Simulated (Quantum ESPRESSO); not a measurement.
# Band extrema and thermoelectric coefficients of Ag3SF (invented, antiperovskite type), part 2 of 6

How do electrons and holes move in Ag3SF (invented, antiperovskite type)? Find the band edges, their curvature and the transport coefficients against doping.

Quantum ESPRESSO 7.5; DFT PBEsol, scalar-relativistic, plane waves, GBRV ultrasoft pseudopotentials.

So far. Step 2 (A first look on a coarse mesh): The cell starts stretched (-6.8 GPa), and the mesh shows no gap.

**3. Relaxing the structure**

Band edges move by tens of meV for each per cent of volume, so cell and ions are relaxed before anything is read from the bands.

The input, relax.in:

```
&control
   calculation = 'vc-relax'
   prefix = 'x'
   outdir = './tmp'
   pseudo_dir = './pseudo'
   tprnfor = .true.
   tstress = .true.
   forc_conv_thr = 2.0d-05
   etot_conv_thr = 1.0d-07
   nstep = 40
/
&system
   ibrav = 0
   nat = 5
   ntyp = 3
   ecutwfc = 45.0
   ecutrho = 270.0
   occupations = 'smearing'
   smearing = 'mv'
   degauss = 0.02
/
&electrons
   conv_thr = 1.0d-11
   mixing_beta = 0.7
   electron_maxstep = 100
/
&ions
/
&cell
   press_conv_thr = 0.1
/
ATOMIC_SPECIES
 F      18.9984  F.upf
 S      32.0600  S.upf
 Ag    107.8682  Ag.upf
CELL_PARAMETERS angstrom
     5.980000000    0.000000000    0.000000000
     0.000000000    5.980000000    0.000000000
     0.000000000    0.000000000    5.980000000
ATOMIC_POSITIONS crystal
 F      0.000000000   0.000000000   0.000000000
 S      0.500000000   0.500000000   0.500000000
 Ag     0.500000000   0.500000000   0.000000000
 Ag     0.500000000   0.000000000   0.500000000
 Ag     0.000000000   0.500000000   0.500000000
K_POINTS automatic
 6 6 6 0 0 0
```

The run is started by

```bash
$ OMP_NUM_THREADS=1 mpirun -n 4 pw.x -nk 4 -in relax.in > relax.out
```

The log of the run:

```text
[banner, memory and clock lines left out]
Program PWSCF v.7.5

     Message from routine setup:
     using ibrav=0 with symmetry is DISCOURAGED, use correct ibrav instead

     G-vector sticks info

     bravais-lattice index     =            0
     lattice parameter (alat)  =      11.3006  a.u.
     unit-cell volume          =    1443.1124 (a.u.)^3
     number of atoms/cell      =            5
     number of atomic types    =            3
     number of electrons       =        70.00
     number of Kohn-Sham states=           42
     kinetic-energy cutoff     =      45.0000  Ry
     charge density cutoff     =     270.0000  Ry
     scf convergence threshold =      1.0E-11
     mixing beta               =       0.7000
     number of iterations used =            8  plain     mixing
     energy convergence thresh.=      1.0E-07
     force convergence thresh. =      2.0E-05
     press convergence thresh. =      1.0E-01
     Exchange-correlation= SLA  PW   PSX  PSC
                           (   1   4  10   8   0   0   0)
     nstep                     =           40

     celldm(1)=  11.300562  celldm(2)=   0.000000  celldm(3)=   0.000000
     celldm(4)=   0.000000  celldm(5)=   0.000000  celldm(6)=   0.000000

     crystal axes: (cart. coord. in units of alat)
               a(1) = (   1.000000   0.000000   0.000000 )
               a(2) = (   0.000000   1.000000   0.000000 )
               a(3) = (   0.000000   0.000000   1.000000 )

     reciprocal axes: (cart. coord. in units 2 pi/alat)
               b(1) = (  1.000000  0.000000  0.000000 )
               b(2) = (  0.000000  1.000000  0.000000 )
               b(3) = (  0.000000  0.000000  1.000000 )

     PseudoPot. # 1 for F  read from file:
     ./pseudo/F.upf
     Pseudo is Ultrasoft, Zval =  7.0
     Using radial grid of  799 points,  4 beta functions with:
                l(1) =   0
                l(2) =   0
                l(3) =   1
                l(4) =   1
     Q(r) pseudized with  8 coefficients,  rinner =    0.950   0.950   0.950

     PseudoPot. # 2 for S  read from file:
     ./pseudo/S.upf
     Pseudo is Ultrasoft + core correction, Zval =  6.0
     Using radial grid of  907 points,  6 beta functions with:
                l(1) =   0
                l(2) =   0
                l(3) =   1
                l(4) =   1
                l(5) =   2
                l(6) =   2
     Q(r) pseudized with  8 coefficients,  rinner =    1.300   1.300   1.300
                                                       1.300   1.300

     PseudoPot. # 3 for Ag read from file:
     ./pseudo/Ag.upf
     Pseudo is Ultrasoft + core correction, Zval = 19.0
     Using radial grid of  887 points,  6 beta functions with:
                l(1) =   0
                l(2) =   0
                l(3) =   1
                l(4) =   1
                l(5) =   2
                l(6) =   2
     Q(r) pseudized with  6 coefficients,  rinner =    1.300   1.300   1.300
                                                       1.300   1.300

     atomic species   valence    mass     pseudopotential
     F                 7.00    18.99840     F ( 1.00)
     S                 6.00    32.06000     S ( 1.00)
     Ag               19.00   107.86820     Ag( 1.00)

     48 Sym. Ops., with inversion, found

   Cartesian axes

     site n.     atom                  positions (alat units)
         1        F      tau(   1) = (   0.0000000   0.0000000   0.0000000  )
         2        S      tau(   2) = (   0.5000000   0.5000000   0.5000000  )
         3        Ag     tau(   3) = (   0.5000000   0.5000000   0.0000000  )
         4        Ag     tau(   4) = (   0.5000000   0.0000000   0.5000000  )
         5        Ag     tau(   5) = (   0.0000000   0.5000000   0.5000000  )

     number of k points=    20  Marzari-Vanderbilt smearing, width (Ry)=  0.0200
                       cart. coord. in units 2pi/alat
        k(    1) = (   0.0000000   0.0000000   0.0000000), wk =   0.0092593
        k(    2) = (   0.0000000   0.0000000   0.1666667), wk =   0.0555556
        k(    3) = (   0.0000000   0.0000000   0.3333333), wk =   0.0555556
        k(    4) = (   0.0000000   0.0000000  -0.5000000), wk =   0.0277778
        k(    5) = (   0.0000000   0.1666667   0.1666667), wk =   0.1111111
        k(    6) = (   0.0000000   0.1666667   0.3333333), wk =   0.2222222
        k(    7) = (   0.0000000   0.1666667  -0.5000000), wk =   0.1111111
        k(    8) = (   0.0000000   0.3333333   0.3333333), wk =   0.1111111
        k(    9) = (   0.0000000   0.3333333  -0.5000000), wk =   0.1111111
        k(   10) = (   0.0000000  -0.5000000  -0.5000000), wk =   0.0277778
        k(   11) = (   0.1666667   0.1666667   0.1666667), wk =   0.0740741
        k(   12) = (   0.1666667   0.1666667   0.3333333), wk =   0.2222222
        k(   13) = (   0.1666667   0.1666667  -0.5000000), wk =   0.1111111
        k(   14) = (   0.1666667   0.3333333   0.3333333), wk =   0.2222222
        k(   15) = (   0.1666667   0.3333333  -0.5000000), wk =   0.2222222
        k(   16) = (   0.1666667  -0.5000000  -0.5000000), wk =   0.0555556
[...]
Dense  grid:   108143 G-vectors     FFT dimensions: (  60,  60,  60)

     Smooth grid:    58893 G-vectors     FFT dimensions: (  50,  50,  50)

     Initial potential from superposition of free atoms

     starting charge      68.4998, renormalised to      70.0000
     Starting wfcs are   47 randomized atomic wfcs

     per-process dynamical memory:   104.4 Mb

     Self-consistent Calculation

     iteration #  1     ecut=    45.00 Ry     beta= 0.70
     Davidson diagonalization with overlap
     ethr =  1.00E-02,  avg # of iterations =  2.0

     total energy              =    -956.06615481 Ry
     estimated scf accuracy    <       4.27991930 Ry

     iteration #  2     ecut=    45.00 Ry     beta= 0.70
     Davidson diagonalization with overlap
     ethr =  6.11E-03,  avg # of iterations =  2.0

     total energy              =    -953.86833505 Ry
     estimated scf accuracy    <      28.89072555 Ry

     iteration #  3     ecut=    45.00 Ry     beta= 0.70
     Davidson diagonalization with overlap
     ethr =  6.11E-03,  avg # of iterations =  2.0

     total energy              =    -958.34365679 Ry
     estimated scf accuracy    <       5.04905221 Ry

     iteration #  4     ecut=    45.00 Ry     beta= 0.70
     Davidson diagonalization with overlap
     ethr =  6.11E-03,  avg # of iterations =  2.0

     WARNING: integrated charge=    70.00001317, expected=    70.00000000

     total energy              =    -958.83715903 Ry
[...]
F                 7.00    18.99840     F ( 1.00)
     S                 6.00    32.06000     S ( 1.00)
     Ag               19.00   107.86820     Ag( 1.00)

     48 Sym. Ops., with inversion, found

   Cartesian axes

     site n.     atom                  positions (alat units)
         1        F      tau(   1) = (   0.0000000   0.0000000   0.0000000  )
         2        S      tau(   2) = (   0.3882458   0.3882458   0.3882458  )
         3        Ag     tau(   3) = (   0.3882458   0.3882458   0.0000000  )
         4        Ag     tau(   4) = (   0.3882458   0.0000000   0.3882458  )
         5        Ag     tau(   5) = (   0.0000000   0.3882458   0.3882458  )

     number of k points=    20  Marzari-Vanderbilt smearing, width (Ry)=  0.0200
                       cart. coord. in units 2pi/alat
[...]
k(   13) = (   0.2146407   0.2146407  -0.6439220), wk =   0.1111111
        k(   14) = (   0.2146407   0.4292814   0.4292814), wk =   0.2222222
        k(   15) = (   0.2146407   0.4292814  -0.6439220), wk =   0.2222222
        k(   16) = (   0.2146407  -0.6439220  -0.6439220), wk =   0.0555556
        k(   17) = (   0.4292814   0.4292814   0.4292814), wk =   0.0740741
        k(   18) = (   0.4292814   0.4292814  -0.6439220), wk =   0.1111111
        k(   19) = (   0.4292814  -0.6439220  -0.6439220), wk =   0.0555556
        k(   20) = (  -0.6439220  -0.6439220  -0.6439220), wk =   0.0092593

     Dense  grid:    50685 G-vectors     FFT dimensions: (  45,  45,  45)

     Smooth grid:    27609 G-vectors     FFT dimensions: (  40,  40,  40)

     Initial potential from superposition of free atoms

     starting charge      68.4998, renormalised to      70.0000
     Starting wfcs are   47 randomized atomic wfcs

     per-process dynamical memory:    57.4 Mb

     Self-consistent Calculation

[...]
WARNING: integrated charge=    70.00000866, expected=    70.00000000

[...]
WARNING: integrated charge=    70.00000705, expected=    70.00000000

     total energy              =    -959.08726245 Ry
[...]
iteration # 10     ecut=    45.00 Ry     beta= 0.70
     Davidson diagonalization with overlap
     ethr =  8.38E-08,  avg # of iterations =  2.1

     total energy              =    -959.08727387 Ry
     estimated scf accuracy    <       0.00000095 Ry

     iteration # 11     ecut=    45.00 Ry     beta= 0.70
     Davidson diagonalization with overlap
     ethr =  1.36E-09,  avg # of iterations =  4.0

     total energy              =    -959.08727304 Ry
     estimated scf accuracy    <       0.00000782 Ry

     iteration # 12     ecut=    45.00 Ry     beta= 0.70
     Davidson diagonalization with overlap
     ethr =  1.36E-09,  avg # of iterations =  2.8

     total energy              =    -959.08727437 Ry
     estimated scf accuracy    <          5.2E-09 Ry

     iteration # 13     ecut=    45.00 Ry     beta= 0.70
     Davidson diagonalization with overlap
     ethr =  7.47E-12,  avg # of iterations =  3.7

     total energy              =    -959.08727437 Ry
     estimated scf accuracy    <       0.00000002 Ry

     iteration # 14     ecut=    45.00 Ry     beta= 0.70
     Davidson diagonalization with overlap
     ethr =  7.47E-12,  avg # of iterations =  2.0

     total energy              =    -959.08727437 Ry
     estimated scf accuracy    <          1.2E-09 Ry

     iteration # 15     ecut=    45.00 Ry     beta= 0.70
     Davidson diagonalization with overlap
     ethr =  1.78E-12,  avg # of iterations =  2.0

     total energy              =    -959.08727437 Ry
     estimated scf accuracy    <          2.1E-12 Ry

     iteration # 16     ecut=    45.00 Ry     beta= 0.70
     Davidson diagonalization with overlap
     ethr =  1.00E-13,  avg # of iterations =  1.9

     total energy              =    -959.08727437 Ry
     estimated scf accuracy    <          1.6E-13 Ry

     iteration # 17     ecut=    45.00 Ry     beta= 0.70
     Davidson diagonalization with overlap
     ethr =  1.00E-13,  avg # of iterations =  1.0

     End of self-consistent calculation

[...]
k = 0.0000 0.0000 0.4293 (  3451 PWs)   bands (ev):

[...]
k = 0.0000 0.0000-0.6439 (  3450 PWs)   bands (ev):

[...]
k = 0.0000 0.2146 0.2146 (  3465 PWs)   bands (ev):

[...]
k = 0.0000 0.2146 0.4293 (  3447 PWs)   bands (ev):

[...]
k = 0.0000 0.2146-0.6439 (  3438 PWs)   bands (ev):

[...]
k = 0.0000 0.4293 0.4293 (  3437 PWs)   bands (ev):

[...]
k = 0.0000 0.4293-0.6439 (  3442 PWs)   bands (ev):

[...]
k = 0.0000-0.6439-0.6439 (  3468 PWs)   bands (ev):

[...]
k = 0.2146 0.2146 0.2146 (  3440 PWs)   bands (ev):

[...]
k = 0.2146 0.2146 0.4293 (  3438 PWs)   bands (ev):

[...]
k = 0.2146 0.2146-0.6439 (  3458 PWs)   bands (ev):

[...]
15.3115  17.6789

          k = 0.2146 0.4293 0.4293 (  3445 PWs)   bands (ev):

[...]
14.3333  17.6941

          k = 0.2146 0.4293-0.6439 (  3448 PWs)   bands (ev):

[...]
15.4438  17.5012

          k = 0.2146-0.6439-0.6439 (  3432 PWs)   bands (ev):

[...]
15.5109  17.5327

          k = 0.4293 0.4293 0.4293 (  3452 PWs)   bands (ev):

[...]
13.9154  19.0309

          k = 0.4293 0.4293-0.6439 (  3424 PWs)   bands (ev):

[...]
15.7210  17.3304

          k = 0.4293-0.6439-0.6439 (  3452 PWs)   bands (ev):

[...]
1.3818   4.7309   4.7309   4.7593   4.7593   4.8125   4.8262   4.8459
     5.4946   5.5792   5.5905   5.5905   5.6540   6.7896   6.7896   7.0638
     7.9752   8.1169   8.1169  11.2584  12.0326  12.0326  13.6914  15.8357
    15.8357  17.2228

          k =-0.6439-0.6439-0.6439 (  3448 PWs)   bands (ev):

   -82.5451 -82.5451 -82.5451 -46.2879 -46.2518 -46.2518 -45.9876 -45.9876
   -45.9876 -45.9689 -45.9689 -45.9689 -10.9180  -5.1388   0.9886   0.9886
     0.9886   4.7557   4.7557   4.7557   4.7749   4.7749   4.7749   4.8283
     5.5760   5.5760   5.7221   5.7221   5.7221   6.9000   6.9000   6.9000
     8.1135   8.1135   8.1135  11.4747  11.4747  11.4747  15.9645  15.9645
    15.9645  16.9818

     the Fermi energy is     9.2201 ev

!    total energy              =    -959.08727437 Ry
     estimated scf accuracy    <          3.8E-15 Ry
     smearing contrib. (-TS)   =       0.00000007 Ry
     internal energy E=F+TS    =    -959.08727444 Ry

     The total energy is F=E-TS. E is the sum of the following terms:
     one-electron contribution =    -575.66693752 Ry
     hartree contribution      =     309.82420281 Ry
     xc contribution           =    -103.65354429 Ry
     ewald contribution        =    -589.59099545 Ry

     convergence has been achieved in  17 iterations

     Forces acting on atoms (cartesian axes, Ry/au):

     atom    1 type  1   force =     0.00000000    0.00000000    0.00000000
     atom    2 type  2   force =     0.00000000    0.00000000    0.00000000
     atom    3 type  3   force =     0.00000000    0.00000000    0.00000000
     atom    4 type  3   force =     0.00000000    0.00000000    0.00000000
     atom    5 type  3   force =     0.00000000    0.00000000    0.00000000

     Total force =     0.000000     Total SCF correction =     0.000000

     Computing stress (Cartesian axis) and pressure

          total   stress  (Ry/bohr**3)                   (kbar)     P=       -0.02
  -0.00000011   0.00000000   0.00000000           -0.02        0.00        0.00
   0.00000000  -0.00000011   0.00000000            0.00       -0.02        0.00
   0.00000000   0.00000000  -0.00000011            0.00        0.00       -0.02

     XML data file, charge density, pseudopotentials, collected wavefunctions
```

The job ended after 4.7 min (4 MPI ranks of AMD EPYC 9R14 (Zen 4), shared host; peak memory 0.24 GiB).

Relaxation path:

```tsv
step	energy less that of the first step (eV)	largest force (eV/Å)	volume (Å³)
1	0.0000	0.0000	213.85
2	-0.3118	0.0000	206.56
3	-0.7819	0.0000	195.95
4	-1.4903	0.0000	180.72
5	-2.5627	0.0000	159.38
6	-4.1484	0.0000	130.64
7	-5.2877	0.0000	94.35
8	-5.3313	0.0000	104.43
9	-5.3672	0.0000	100.63
10	-5.3678	0.0000	100.07
11	-5.3678	0.0000	100.12
12	-5.3678	0.0000	100.12
13	-5.1142	0.0000	100.12
```

```tsv
cell as run	before	after	change
a (Å)	5.980	4.643	-22.4 %
b (Å)	5.980	4.643	-22.4 %
c (Å)	5.980	4.643	-22.4 %
volume (Å³/atom)	42.77	20.02	-53.2 %
```

Numbers from this step:

```yaml
free_energy: -13049.0471 eV
energy_per_atom: -2609.8094 eV
volume_per_atom: 20.02 Å³
pressure: -0.002 GPa
gap_on_the_ground_state_mesh: 1.626 eV
```

The cell shrank by 53.2 % in volume.

(Continued in part 3 of 6.)

[Launcher and loader lines and one remark on files are left out of these logs.]

[Logs are printed without paths, hosts, clocks, repeated set-up lines and the standing remarks that a program may print on its own settings, such as how far it seeks lower states.]

[Hosts, paths, dates, database ids (printed as entryN), source tags and the programs' standing remarks are cut or masked in the printed files.]
